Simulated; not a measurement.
## GaSb monolayer: optical mode 3 E to A'' single part against strain, fitted and tested on a withheld row

System: GaSb monolayer, 1 Ga and 1 Sb in the cell.

Method: DFT LDA, scalar-relativistic, plane waves, PAW; PAW set soft_1. Settings shared by all rows: cutoff 420 eV, 9×9×1 k-mesh. The width is clamped, so the contraction across the strain that a free sheet shows is left out. These are harmonic frequencies at zero temperature: anharmonic shifts, linewidths and thermal expansion are left out. Spin-orbit coupling is left out, which can matter for the heavy elements here. The starting cell was built on a prototype and not taken from a measurement. The PAW files were made for PBE; the program adapts parts of them to the functional of the run, but their partial waves stay those of PBE, an approximation that was not tested in this session. Only the zone centre was solved, so an instability at another wavevector cannot show here.

Optical modes are counted from below at rest and tracked from member to member by their patterns, and modes that stay within 0.3 cm⁻¹ of each other stand once; the cell is clamped and the atoms are relaxed.

Computed values, one withheld:

```
strain (%)  optical mode 3 E to A'' single part (cm⁻¹)
        -3                                      253.76
        -2                                      250.84
        -1                                      247.82
         0                                      244.66
         1                                      241.49
         2                                      238.22
         3                                      234.90
         4                                           ?
         5                                      228.16
```

Q: What optical mode 3 E to A'' single part should the row at strain = 4 % hold? Fit a suitable law to the other rows.

**Law.** A mode that keeps its pattern shifts smoothly with strain, linearly at first; a cubic holds the slope and its change. In symbols, ω = c0 + c1 x + c2 x² + c3 x³, x in %, with optical mode 3 E to A'' single part in cm⁻¹.

**Fit.** Least squares on 8 rows gives c0 = 244.683, c1 = -3.1637, c2 = -0.039116 and c3 = 0.0021877.

```
strain (%)  computed      fit  computed − fit
        -3    253.76  253.763          -0.003
        -2    250.84  250.836           0.004
        -1    247.82  247.805           0.015
         0    244.66  244.683          -0.023
         1    241.49  241.482           0.008
         2    238.22  238.217           0.003
         3    234.90  234.899           0.001
         5    228.16  228.160           0.000
```

At zero strain the mode shifts by -3.16 cm⁻¹, or -1.29 %, for each percent of strain.

**Prediction.** At strain = 4 % the law predicts 231.542 cm⁻¹. The computed value is 231.54 cm⁻¹, within one unit of its last digit of the prediction. The row lies between fitted rows, so this is an interpolation. The miss is of the size of the rounding of the printed values.

Wall times in the study that this comes from, which may hold more runs than are used here (LDA, GaSb, 2 atoms, k-mesh 9×9×1, cutoff 420 eV), all on 4 threads of Arm Neoverse V1, shared host:

| run | runs | wall time |
| --- | --- | --- |
| cell relaxation | 2 | 11 to 19 s each |
| DFPT phonons | 9 | 26 to 36 s each |
| relaxation of atoms | 8 | 19 to 21 s each |

[Logs are printed without paths, hosts, clocks, repeated set-up lines and the standing remarks that a program may print on its own settings, such as how far it seeks lower states.]

[Hosts, paths, dates, database ids (printed as entryN), source tags and the programs' standing remarks are cut or masked in the printed files.]
